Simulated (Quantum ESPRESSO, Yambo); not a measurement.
# OsClF (1T monolayer (Janus)): G0W0 with and without spin-orbit coupling, part 2 of 2

Wanted: the effect of spin-orbit coupling on the quasiparticle gap of OsClF (1T monolayer (Janus)).

Quantum ESPRESSO 7.5 and Yambo 5.3.0; PBE and many-body steps on it, plane waves. Known limits of the many-body steps: not at the basis limit; no spin polarisation; d states lean on the start; no spin-orbit coupling in some runs.

So far. Step 4 (Scalar-relativistic): The gap on the mesh goes from 1.32 eV to 2.71 eV, a correction of +1.38 eV. Step 5 (Empty states on the mesh, 9×9×1 mesh, 188 bands): On this mesh the gap is 1.112 eV.

## Step 6: Conversion and set-up

This step: Yambo 5.3.0; conversion and set-up on PBE with spin-orbit coupling, plane waves, norm-conserving pseudopotentials.

Started as:

```console
> (cd o/x.save; p2y > p2y.log; mv SAVE ../..); yambo > setup.log
```

Log:

```text
 Yambo, version 5.3.0

 [02] CORE Variables Setup
 =========================

  [02.01] Unit cells
  ==================

  Cell kind             :  HCP
  Atoms in the cell     :  Os  F  Cl
  number of Os atoms    :  1
  number of F  atoms    :  1
  number of Cl atoms    :  1

  List of atomic masses
  Mass of Os    :  190.2300
  Mass of F     :  18.99800
  Mass of Cl    :  35.45000

  List of atomic coordinates    : [cc]
  Os1       :   0.00000   0.00000  13.22191  order 1
  F1       : -0.26644E-09   3.8039       15.233      order 2
[...]
K/Q-points units:
 rlu = crystal or reduced units; cc = cartesian coordinates; iku = interal k-units

 Q [ 1]         [rlu]:  0.000000  0.000000  0.000000
 Q [ 2]         [rlu]:  0.22827E-17  0.11111       0.0000
 Q [ 3]         [rlu]:  0.45655E-17  0.22222       0.0000
[...]
Q [ 8]         [rlu]:  0.111111  0.333333  0.000000
 Q [ 9]         [rlu]:  0.111111  0.444444  0.000000
 Q [10]         [rlu]:  0.222222  0.222222  0.000000
 Q [11]         [rlu]:  0.222222  0.333333  0.000000
 Q [12]         [rlu]:  0.333333  0.333333  0.000000

  [03.01] X indexes
  =================

   [03.01.01] Sigma indexes
   ========================

 [06] Game Over & Game summary
```

Hardware: 1 MPI rank of Arm Neoverse V2, shared host.

## Step 7: With spin-orbit coupling

This step: G0W0 on PBE with spin-orbit coupling, plane waves, norm-conserving pseudopotentials.

gw3.in

```
HF_and_locXC
gw0
dyson
ppa
em1d
rim_cut
rim_w
RandQpts= 3000000
RandGvec= 100 RL
CUTGeo= "slab z"
RandGvecW= 9 RL
EXXRLvcs= 72 Ry
VXCRLvcs= 288 Ry
Chimod= "HARTREE"
% BndsRnXp
 1 | 188 |
%
NGsBlkXp= 8 Ry
% LongDrXp
 1 | 1 | 0 |
%
% GbndRnge
 1 | 188 |
%
DysSolver= "n"
ExtendOut
PPAPntXp= 27.21138 eV
% QPkrange
 6 | 6 | 27 | 34 |
 10 | 10 | 27 | 34 |
 7 | 7 | 27 | 34 |
 1 | 1 | 27 | 34 |
%
```

Started as:

```console
> OMP_NUM_THREADS=1 mpirun -n 4 yambo -F gw3.in -J gw3 -C gw3 > gw3.log
```

Log:

```text
 Yambo, version 5.3.0

 [02] CORE Variables Setup
 =========================

  [... cell, symmetries and grids as in the set-up ...]

  [02.05] Energies & Occupations
  ==============================

  [X] === General ===
  [X] Electronic Temperature                        :  0.000000  0.000000 [eV K]
  [X] Bosonic    Temperature                        :  0.000000  0.000000 [eV K]
  [X] Finite Temperature mode                       : no
  [X] El. density                                   :  0.20355E+24 [cm-3]
  [X] Fermi Level                                   :  0.391027 [eV]

  [X] === Gaps and Widths ===
  [X] Conduction Band Min                           :  1.111561 [eV]
  [X] Valence Band Max                              :  0.000000 [eV]
  [X] Filled Bands                                  :  30
  [X] Empty Bands                                   :   31  188
  [X] Direct Gap                                    :  1.311440 [eV]
  [X] Direct Gap localized at k                     :   7
  [X] Indirect Gap                                  :  1.111561 [eV]
  [X] Indirect Gap between kpts                     :   6  10
  [X] Last valence band width                       :  0.343005 [eV]
  [X] 1st conduction band width                     :  1.074839 [eV]

 [03] Transferred momenta grid and indexing
 ==========================================

 IBZ Q-points                                      :  12
 BZ  Q-points                                      :   81

 K/Q-points units:
 rlu = crystal or reduced units; cc = cartesian coordinates; iku = interal k-units

 Q [ 1]         [rlu]:  0.000000  0.000000  0.000000
 Q [ 2]         [rlu]:  0.22827E-17  0.11111       0.0000
 Q [ 3]         [rlu]:  0.45655E-17  0.22222       0.0000
[...]
< -Wc [Q = 7] > 0.538944E-3 0.532753E-3 * < -Wc [Q = 8] > 0.237188E-3 0.235403E-3
   < -Wc [Q = 9] > 0.122524E-3 0.121896E-3 * < -Wc [Q = 10] > 0.265348E-3 0.263377E-3
   < -Wc [Q = 11] > 0.141726E-3 0.141012E-3 * < -Wc [Q = 12] > 0.866963E-4 0.863936E-4

  Comparison between head Wc = W - v averages: < Wc > [au] RIM-W/RIM

   < -Wc [G = 1,G`=0] > 0.225867E-1 0.268491E-4 * < -Wc [G = 2,G`=0] >-0.001085 0.000000
   < -Wc [G = 3,G`=0] >-0.001085 0.000000 * < -Wc [G = 4,G`=0] > 0.354229E-4  0.00000
   < -Wc [G = 5,G`=0] > 0.354268E-4  0.00000 * < -Wc [G = 6,G`=0] > 0.163672E-4  0.00000
   < -Wc [G = 7,G`=0] > 0.163593E-4  0.00000 * < -Wc [G = 8,G`=0] >-0.619310E-5  0.00000
   < -Wc [G = 9,G`=0] >-0.619238E-5  0.00000

 [10] G0W0 (W PPA)
 =================

 [  GW  ] Bands range     :    1  188
 [GW/PPA] G damping       :  0.100000 [eV]

 QP @ state[ 1 ] K range:  1  1
 QP @ state[ 1 ] b range:   27   34
 QP @ state[ 2 ] K range:   6   7
 QP @ state[ 2 ] b range:   27   34
 QP @ state[ 3 ] K range:  10  10
 QP @ state[ 3 ] b range:   27   34

  Sc/G bands                                       :    1  188
  Sc/G damping                                     :  0.100000 ev
  Sc bands terminator                              : no
  Sx RL components                                 :  10193

  QP @ state[ 1 ] K range                          :  1  1
  QP @ state[ 1 ] b range                          :   27   34
  QP @ state[ 2 ] K range                          :   6   7
  QP @ state[ 2 ] b range                          :   27   34
  QP @ state[ 3 ] K range                          :  10  10
  QP @ state[ 3 ] b range                          :   27   34
  GF energies kind                                 : Perdew, Burke & Ernzerhof(X)+Perdew, Burke & Ernzerhof(C)
  GF WF`s kind                                     : Perdew, Burke & Ernzerhof(X)+Perdew, Burke & Ernzerhof(C)
  Xs energies kind                                 : Perdew, Burke & Ernzerhof(X)+Perdew, Burke & Ernzerhof(C)
  Xs WF`s kind                                     : Perdew, Burke & Ernzerhof(X)+Perdew, Burke & Ernzerhof(C)

 [14] Game Over & Game summary
```

Numbers from this step:

* G0W0 gap on the mesh: 2.403 eV
* starting gap on the mesh: 1.112 eV
* k of the valence top: 0.1111, 0.1111, 0
* k of the conduction bottom: 0.1111, 0.2222, 0
* least direct G0W0 gap on the computed points: 2.481 eV
* Z at the valence top: 0.7557
* Z at the conduction bottom: 0.7643

Against G0W0 in Yambo (9×9×1 mesh, 94 bands, screening to 108.8 eV, Godby-Needs plasmon pole), the gap moves by −0.306 eV.

## Step 8: Side by side

| run | mesh | bands | screening cutoff (eV) | DFT gap (eV) | gap on the mesh (eV) | direct (eV) |
| --- | --- | --- | --- | --- | --- | --- |
| scalar-relativistic | 9×9×1 | 94 | 108.8 | 1.325 | 2.709 | 2.869 |
| with spin-orbit coupling | 9×9×1 | 188 | 108.8 | 1.112 | 2.403 | 2.481 |

## Step 9: Results

| Item | Value |
| --- | --- |
| scalar-relativistic | 2.709 eV |
| with spin-orbit coupling | 2.403 eV |
| known limits | not at the basis limit; no spin polarisation; d states lean on the start; no spin-orbit coupling in some runs |

In words: With spin-orbit coupling: −0.306 eV against scalar-relativistic, −0.213 eV of it in the start. Bands and cutoff are finite, so the gap is not at the basis limit. The miss can reach some tenths of an eV and take either sign; the mesh is an error of its own. The runs have no spin polarisation. For a closed low-spin shell that is the natural state; where a d or f shell is open it is a constraint, and the gap is then not the crystal's own. With d states at the gap, one-shot GW leans hard on its start.

[Paths, hosts, dates, memory and timing lines, banners, echoed tables and standing remarks are left out of the program output.]

[Logs are printed without paths, hosts, clocks, repeated set-up lines and the standing remarks that a program may print on its own settings, such as how far it seeks lower states.]

[Runs of the session that timed out or met a known fault of the program may be left out.]

[Hosts, paths, dates, database ids (printed as entryN), source tags and the programs' standing remarks are cut or masked in the printed files.]
